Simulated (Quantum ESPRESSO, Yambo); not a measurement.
# Quasiparticle gap of CdBr2 (1T monolayer) in Yambo, part 2 of 2

Aim: the G0W0 gap of CdBr2 (1T monolayer) on PBE, step by step.

Quantum ESPRESSO 7.5 and Yambo 5.3.0; PBE and many-body steps on it, plane waves. Known limits of the many-body steps: not at the basis limit; no spin-orbit coupling.

So far. Step 3 (Bands along the symmetry lines): The gap is 3.230 eV, −0.001 eV from the run before at this level. Step 4 (Empty states on the mesh, 6×6×1 mesh, 443 bands): On this mesh the gap is 3.231 eV.

## 5. Conversion and set-up

This step: Yambo 5.3.0; conversion and set-up on PBE, plane waves, norm-conserving pseudopotentials.

The states are converted to the many-body program's format and the q mesh is built.

Run with:

```console
$ (cd o/x.save; p2y > p2y.log; mv SAVE ../..); yambo > setup.log
```

What it wrote:

```text
 Yambo, version 5.3.0

 [02] CORE Variables Setup
 =========================

  [02.01] Unit cells
  ==================

  Cell kind             :  HCP
  Atoms in the cell     :  Cd  Br
  number of Cd atoms    :  1
  number of Br atoms    :  2

  List of atomic masses
  Mass of Cd    :  112.4100
  Mass of Br    :  79.90400

  List of atomic coordinates    : [cc]
  Cd1       :   0.00000   0.00000  14.17295  order 1
  Br1       : -0.51012E-09   4.4357       17.130      order 2
  Br2       :   3.84142   2.21784  11.21557  order 3

  Alat factors          :   7.68284   6.65353  28.34589 [a.u.]
  Direct lattice volume :   1448.98    [a.u.]
  Direct lattice vectors:  A[ 1 ]  A[ 2 ]  A[ 3 ]
   A[ 1 ]:   1.0000      0.28402E-10   0.0000      [iru]
    7.6828      0.18897E-09   0.0000      [cc]
   A[ 2 ]: -0.500000  1.000000  0.000000  [iru]
  -3.841418  6.653531  0.000000  [cc]
   A[ 3 ]:  0.000000  0.000000  1.000000  [iru]
    0.00000   0.00000  28.34589  [cc]

  Recip. lattice volume :  0.171189 [a.u.]
  Recip. lattice vectors:  B[ 1 ]  B[ 2 ]  B[ 3 ]
   B[ 1 ]:  1.000000  0.500000  0.000000  [iku]
   0.817821  0.472169 -0.000000  [cc]
   B[ 2 ]: -0.28402E-10   1.0000       0.0000      [iku]
  -0.23228E-10  0.94434       0.0000      [cc]
   B[ 3 ]:  0.000000  0.000000  1.000000  [iku]
   0.000000 -0.000000  0.221661  [cc]

  [02.02] Symmetries
  ==================

  Inversion symmetry    : yes
  Spatial inversion     : yes
  Inversion index       :   7
  K-space Time-reversal : no
  Magnetic symmetries   : no
  Group table correct   : yes
  Symmetries units      :  [cc]

   [S  1]:   1.0000      0.46980E-26   0.0000     -0.43153E-16   1.0000       0.0000       0.0000       0.0000       1.0000
   [S  2]:   1.0000      0.49193E-10   0.0000      0.56804E-10  -1.0000       0.0000       0.0000       0.0000      -1.0000
   [S  3]: -0.500000  0.866025  0.000000 -0.866025 -0.500000  0.000000  0.000000  0.000000  1.000000
[...]
[S 11]:  0.500000  0.866025  0.000000  0.866025 -0.500000  0.000000  0.000000  0.000000  1.000000
   [S 12]:  0.500000 -0.866025  0.000000 -0.866025 -0.500000  0.000000  0.000000  0.000000  1.000000

  [02.03] Reciprocal space
  ========================

  nG shells         :   7422
  nG charge         :  178489
  nG WFs            :  26167
  nC WFs            :  22326
  G-vecs. in first 80 shells:  [ Number ]
     1    3    5    7    9   15   27   39   41
    53   65   67   79   81   93   99  111  123
   135  137  149  161  167  179  191  203  205
[...]
809   821   827   839   851   863   865   877
  ...
  Shell energy in first 80 shells:  [ mHa ]
[...]
4012.99      4037.55      4111.26      4151.80      4234.09      4240.24      4310.25      4324.99      4406.06
    4597.69      4627.16      4693.49      4756.14      4815.10      4875.29      4897.39      5111.13      5216.76
[...]
K/Q-points units:
  rlu = crystal or reduced units; cc = cartesian coordinates; iku = interal k-units

  K [1]          [rlu]:  0.000000  0.000000  0.000000
         WF components:  22317
  K [2]          [rlu]: -0.14175E-28  0.16667       0.0000
         WF components:  22287
  K [3]          [rlu]:  0.16412E-26  0.33333       0.0000
         WF components:  22290
  K [4]          [rlu]:  0.15232E-26 -0.50000       0.0000
         WF components:  22316
  K [5]          [rlu]:  0.166667  0.166667  0.000000
         WF components:  22244
  K [6]          [rlu]:  0.166667  0.333333  0.000000
         WF components:  22316
  K [7]          [rlu]:  0.333333  0.333333  0.000000
         WF components:  22326

  [02.05] Energies & Occupations
  ==============================

  [X] === General ===
  [X] Electronic Temperature                        :  0.000000  0.000000 [eV K]
  [X] Bosonic    Temperature                        :  0.000000  0.000000 [eV K]
  [X] Finite Temperature mode                       : no
  [X] El. density                                   :  0.25149E+24 [cm-3]
  [X] Fermi Level                                   : -2.057161 [eV]

  [X] === Gaps and Widths ===
  [X] Conduction Band Min                           :  3.230915 [eV]
  [X] Valence Band Max                              :  0.000000 [eV]
  [X] Filled Bands                                  :  27
  [X] Empty Bands                                   :    28   443
  [X] Direct Gap                                    :  3.230915 [eV]
  [X] Direct Gap localized at k                     :  1
  [X] Indirect Gap                                  :  3.230915 [eV]
  [X] Indirect Gap between kpts                     :  1  1
  [X] Last valence band width                       :  0.327292 [eV]
  [X] 1st conduction band width                     :  1.127734 [eV]

  E @ K [1]:  [eV]
  -100.6774  -61.7481  -61.7456  -61.7456  -59.0811  -59.0811  -59.0810  -59.0810
[...]
occ @ K [1]
[...]
E @ K [2]:  [eV]
[...]
occ @ K [2]
[...]
E @ K [3]:  [eV]
[...]
occ @ K [3]
[...]
E @ K [4]:  [eV]
[...]
occ @ K [4]
[...]
E @ K [5]:  [eV]
[...]
occ @ K [5]
[...]
E @ K [6]:  [eV]
[...]
occ @ K [6]
[...]
E @ K [7]:  [eV]
[...]
occ @ K [7]
[...]
0.000000  0.000000  0.000000  0.000000  0.000000  0.000000  0.000000  0.000000
   0.000000  0.000000  0.000000  0.000000  0.000000  0.000000  0.000000  0.000000

 [03] Transferred momenta grid and indexing
 ==========================================

 IBZ Q-points                                      :   7
 BZ  Q-points                                      :   36

 K/Q-points units:
 rlu = crystal or reduced units; cc = cartesian coordinates; iku = interal k-units

 Q [1]          [rlu]:  0.000000  0.000000  0.000000
 Q [2]          [rlu]: -0.83049E-17  0.16667       0.0000
 Q [3]          [rlu]: -0.16610E-16  0.33333       0.0000
 Q [4]          [rlu]:  0.24915E-16 -0.50000       0.0000
 Q [5]          [rlu]:  0.166667  0.166667  0.000000
 Q [6]          [rlu]:  0.166667  0.333333  0.000000
 Q [7]          [rlu]:  0.333333  0.333333  0.000000

  [03.01] X indexes
  =================

   [03.01.01] Sigma indexes
   ========================

 [06] Game Over & Game summary
```

## 6. Screening and self-energy, 6×6×1 mesh, 220 bands, screening to 142.9 eV

Now the one-shot GW correction: screening in the RPA, then the self-energy of the levels asked for.

This step: G0W0 on PBE, plane waves, norm-conserving pseudopotentials.

File gw2.in:

```
HF_and_locXC
gw0
dyson
ppa
em1d
rim_cut
rim_w
RandQpts= 3000000
RandGvec= 100 RL
CUTGeo= "slab z"
RandGvecW= 9 RL
EXXRLvcs= 94 Ry
VXCRLvcs= 376 Ry
Chimod= "HARTREE"
% BndsRnXp
 1 | 220 |
%
NGsBlkXp= 10.5 Ry
% LongDrXp
 1 | 1 | 0 |
%
% GbndRnge
 1 | 220 |
%
DysSolver= "n"
ExtendOut
PPAPntXp= 27.21138 eV
% QPkrange
 1 | 1 | 26 | 29 |
%
```

Run with:

```console
$ OMP_NUM_THREADS=1 mpirun -n 8 yambo -F gw2.in -J gw2 -C gw2 > gw2.log
```

What it wrote:

```text
 Yambo, version 5.3.0

 [02] CORE Variables Setup
 =========================

  [... cell, symmetries and grids as in the set-up ...]

  [02.05] Energies & Occupations
  ==============================

  [X] === General ===
  [X] Electronic Temperature                        :  0.000000  0.000000 [eV K]
  [X] Bosonic    Temperature                        :  0.000000  0.000000 [eV K]
  [X] Finite Temperature mode                       : no
  [X] El. density                                   :  0.25149E+24 [cm-3]
  [X] Fermi Level                                   : -2.057161 [eV]

  [X] === Gaps and Widths ===
  [X] Conduction Band Min                           :  3.230915 [eV]
  [X] Valence Band Max                              :  0.000000 [eV]
  [X] Filled Bands                                  :  27
  [X] Empty Bands                                   :    28   443
  [X] Direct Gap                                    :  3.230915 [eV]
  [X] Direct Gap localized at k                     :  1
  [X] Indirect Gap                                  :  3.230915 [eV]
  [X] Indirect Gap between kpts                     :  1  1
  [X] Last valence band width                       :  0.327292 [eV]
  [X] 1st conduction band width                     :  1.127734 [eV]

 [03] Transferred momenta grid and indexing
 ==========================================

 IBZ Q-points                                      :   7
 BZ  Q-points                                      :   36

 K/Q-points units:
 rlu = crystal or reduced units; cc = cartesian coordinates; iku = interal k-units

 Q [1]          [rlu]:  0.000000  0.000000  0.000000
 Q [2]          [rlu]: -0.83049E-17  0.16667       0.0000
 Q [3]          [rlu]: -0.16610E-16  0.33333       0.0000
 Q [4]          [rlu]:  0.24915E-16 -0.50000       0.0000
 Q [5]          [rlu]:  0.166667  0.166667  0.000000
 Q [6]          [rlu]:  0.166667  0.333333  0.000000
 Q [7]          [rlu]:  0.333333  0.333333  0.000000

 [04] Coloumb potential Random Integration (RIM)
 ===============================================

 Performing RIM of v_slab

  [04.01] RIM initialization
  ==========================

  * Diagonal components only detected *

  8 x (sBL volume)        :  0.038042 [a.u.]
  sBZ random points       :  3000000
  Points outside the sBZ  :  24000829
  RL volume               :  0.171189 [a.u.]
  Integrated volume       :  0.171183 [a.u.]

  [04.02] RIM integrals
  =====================

  Gamma point sphere radius             :  0.036956 [a.u.]
  Points outside the sphere             :  2398884
  [Int_sBZ(q=0) 1/q^2]*(Vol_sBZ)^(-1/3) =:  7.452341
                                 should be <:  7.795600

  Summary of Coulomb integrals for non-metallic bands |Q|[au] RIM/Bare

  Q [1] 0.100000E-4 0.955968 * Q [2] 0.157390 0.981343
  Q [5] 0.272607 1.019708 * Q [3] 0.314779 1.020320
  Q [6] 0.416414 1.016669 * Q [4] 0.472169 1.014200
  Q [7] 0.545214 1.011113
  Non-periodic chartesian directions : none
  Optical renormalization            :  28.34589 [au]
  Polarizability dimension           : length

 [05] Coloumb potential CutOffslab
 =================================

 Cut directionsZ
 Slab Cutoff:Z
 Symmetry test passed : yes

 [WARNING] [Xp] User bands 1-220 break level degeneracy

 [06] Dipoles
 ============

  [06.01] Setup: observables and procedures
  =========================================

  [WARNING] [x,Vnl] slows the Dipoles computation. To neglect it rename the ns.kb_pp file

 [07] Dynamic Dielectric Matrix (PPA)
 ====================================

 [SLK-Inversion]  Pools        :  2
 [SLK-Inversion]  BLACS grid   :  2  2

 [WR./gw2//ndb.pp]---------------------------------------------------------------
  Brillouin Zone Q/K grids (IBZ/BZ)                :    7   36    7   36
  RL vectors                                       :  26181 [WF]
  Coulomb cutoff potential                         : slab z
  Electronic Temperature                           :  0.000000 [K]
  Bosonic    Temperature                           :  0.000000 [K]
  PPA    diel. fun.  energies                      : Perdew, Burke & Ernzerhof(X)+Perdew, Burke & Ernzerhof(C)
  wavefunctions                                    : Perdew, Burke & Ernzerhof(X)+Perdew, Burke & Ernzerhof(C)
  Global Gauge                                     : length
  X matrix size                                    :   785
  X band range                                     :    1  220
  X e/h energy range                               : -1.000000 -1.000000 [eV]
  X Time ordering                                  : R
  X Hxc Kernel                                     : HARTREE
  X Drude frequency                                :  0.000000  0.000000
  X poles                                          :  100.0000 [o/o]
  RL vectors in the sum                            :  26181
  [r,Vnl] included                                 : yes
  Field direction                                  :  0.707107E-5  0.707107E-5   0.00000
  BZ energy Double Grid                            : no
  BZ energy DbGd points                            : 0
  BZ Q point size factor                           : -1.000000
  X Optical Averaged directions                    : none

 [08] Local Exchange-Correlation + Non-Local Fock
 ================================================

 [VXC] Plane waves :  178489
 [EXS] Plane waves :  22353

 QP @ state[ 1 ] K range:  1  1
 QP @ state[ 1 ] b range:  26  29

 [xc] Functional : Perdew, Burke & Ernzerhof(X)+Perdew, Burke & Ernzerhof(C)
 [xc] LIBXC used to calculate xc functional
  PP Number of Atomic Species                      :  2
  NLCC RL compoments                               :  178489
  PP Number of Atomic Species                      :  2
  NLCC RL compoments                               :  178489

 [xc] E_xc :  -40.27677 [Ha]
      E_xc :  -80.55353 [Ry]

  Local XC kind (lXC) : Perdew, Burke & Ernzerhof(X)+Perdew, Burke & Ernzerhof(C)
  Non-Local XC kind (nlXC) : Hartree-Fock

  Corrections @ K [1] :  [eV]
 <26|nlXC|26> = -20.94928 -0.66833E-19 <26|lXC|26> = -15.98667 -0.18882E-15
 <27|nlXC|27> = -20.94929  0.38300E-17 <27|lXC|27> = -15.98667 -0.18882E-15
 <28|nlXC|28> = -8.917915  0.15599E-17 <28|lXC|28> = -12.06568 -0.18882E-15
 <29|nlXC|29> = -5.186286  0.82302E-18 <29|lXC|29> = -8.992294 -0.37763E-15

 [09] Dyson equation: Newton solver
 ==================================

  [09.01] RIM-W interpolation
  ===========================

  [WARNING] RIM-W works only for 2D semiconductors with slab cutoff
  Found compatible q grid: 2D
  q_min[ 1 ]:  0.16667      0.44643E-11   0.0000     [rlu]
   0.166667  0.083333  0.000000 [iku]
  q_min[ 2 ]:  0.83049E-17  0.16667       0.0000     [rlu]
  -0.47336E-11  0.16667       0.0000     [iku]
  G-vectors :   9
  G-vectors loaded:   61
  Number of interpolated frequencies:  2

  Evaluating coefficients q = 0
  Evaluating coefficients q = 0

  [09.02] RIM-W integrals
  =======================

  8 x (sBL volume)        :  0.038042 [a.u.]
  sBZ random points       :  3000000
  Points outside the sBZ  :  24000829
  RL volume               :  0.171189 [a.u.]
  Integrated volume       :  0.171183 [a.u.]

  [09.03] RIM integrals
  =====================

  Comparison between head Wc = W - v averages: < Wc > [au] RIM-W/RIM

   < -Wc [Q = 1] > 0.175211E-1 0.114574E-4 * < -Wc [Q = 2] > 0.004102 0.003969
   < -Wc [Q = 3] > 0.859133E-3 0.846597E-3 * < -Wc [Q = 4] > 0.307975E-3 0.305004E-3
   < -Wc [Q = 5] > 0.001219 0.001199 * < -Wc [Q = 6] > 0.430730E-3 0.426898E-3
   < -Wc [Q = 7] > 0.214682E-3 0.213704E-3

  Comparison between head Wc = W - v averages: < Wc > [au] RIM-W/RIM

   < -Wc [G = 1,G`=0] > 0.175211E-1 0.114574E-4 * < -Wc [G = 2,G`=0] >-0.001285 0.000000
   < -Wc [G = 3,G`=0] >-0.001285 0.000000 * < -Wc [G = 4,G`=0] >-0.638935E-5  0.00000
   < -Wc [G = 5,G`=0] >-0.638521E-5  0.00000 * < -Wc [G = 6,G`=0] > 0.999644E-4  0.00000
   < -Wc [G = 7,G`=0] > 0.999621E-4  0.00000 * < -Wc [G = 8,G`=0] >-0.167843E-4  0.00000
   < -Wc [G = 9,G`=0] >-0.167844E-4  0.00000

 [10] G0W0 (W PPA)
 =================

 [  GW  ] Bands range     :    1  220
 [GW/PPA] G damping       :  0.100000 [eV]

 QP @ state[ 1 ] K range:  1  1
 QP @ state[ 1 ] b range:  26  29

  Sc/G bands                                       :    1  220
  Sc/G damping                                     :  0.100000 ev
  Sc bands terminator                              : no
  Sx RL components                                 :  22353

  QP @ state[ 1 ] K range                          :  1  1
  QP @ state[ 1 ] b range                          :  26  29
  GF energies kind                                 : Perdew, Burke & Ernzerhof(X)+Perdew, Burke & Ernzerhof(C)
  GF WF`s kind                                     : Perdew, Burke & Ernzerhof(X)+Perdew, Burke & Ernzerhof(C)
  Xs energies kind                                 : Perdew, Burke & Ernzerhof(X)+Perdew, Burke & Ernzerhof(C)
  Xs WF`s kind                                     : Perdew, Burke & Ernzerhof(X)+Perdew, Burke & Ernzerhof(C)

 [14] Game Over & Game summary
```

This step gave:

```
G0W0 gap on the points computed              : 6.072 eV
starting gap on the mesh                     : 3.231 eV
k of the valence top                         : 0, 0, 0
k of the conduction bottom                   : 0, 0, 0
least direct G0W0 gap on the computed points : 6.072 eV
Z at the valence top                         : 0.8070
Z at the conduction bottom                   : 0.8422
```

The gap on the mesh goes from 3.23 eV to 6.07 eV, a correction of +2.84 eV.

Limits: finite bands, cutoff and mesh; no spin-orbit coupling. v1 is the top filled band, c1 the lowest empty one. The levels before and after the correction (eV, zero at the valence-band top of each column):

|  | conduction bottom | valence top |
| --- | --- | --- |
| Kohn-Sham | 3.23 | 0.00 |
| G0W0 | 6.07 | 0.00 |

|  | level | energy (eV) |
| --- | --- | --- |
| Kohn-Sham | Γ v2-v1 | 0.000 |
| Kohn-Sham | Γ c1 | 3.231 |
| Kohn-Sham | Γ c2 | 5.381 |
| G0W0 | Γ v2-v1 | 0.000 |
| G0W0 | Γ c1 | 6.072 |
| G0W0 | Γ c2 | 8.324 |

## 7. Where the time went

Times are wall times on the hardware named with each run, good to a factor of about two.

| step | time | memory (GiB) |
| --- | --- | --- |
| ground state | 30 s | 1.6 |
| bands along the symmetry lines | 18 s | 1.3 |
| empty states on the mesh | 3.9 min | 3.9 |

## 8. Outcome

```json
{"PBE gap": "3.23 eV, indirect (only 1 meV under the direct gap)", "G0W0 gap on the mesh": "6.07 eV", "GW settings": "6×6×1 mesh, 220 bands, screening to 142.9 eV, Godby-Needs plasmon pole", "known limits": "not at the basis limit; no spin-orbit coupling"}
```

**Reading.** G0W0 moves the gap on the mesh from 3.23 eV to 6.07 eV (+2.84 eV), with Z of 0.81 and 0.84 at the edges. Only 1 of the mesh's irreducible points was corrected, so a valley elsewhere could overtake. The dearest step here is «screening and self-energy». Bands and cutoff are finite, so the gap is not at the basis limit. The miss can reach some tenths of an eV and take either sign; the mesh is an error of its own. In the G0W0 run levels were corrected at 1 k point alone, so a gap called «on the mesh» is the least over those, and an edge elsewhere would be missed. The many-body steps are scalar-relativistic: spin-orbit coupling is not in them.

[Paths, hosts, dates, memory and timing lines, banners, echoed tables and standing remarks are left out of the program output.]

[Logs are printed without paths, hosts, clocks, repeated set-up lines and the standing remarks that a program may print on its own settings, such as how far it seeks lower states.]

[Runs of the session that timed out or met a known fault of the program may be left out.]

[Hosts, paths, dates, database ids (printed as entryN), source tags and the programs' standing remarks are cut or masked in the printed files.]
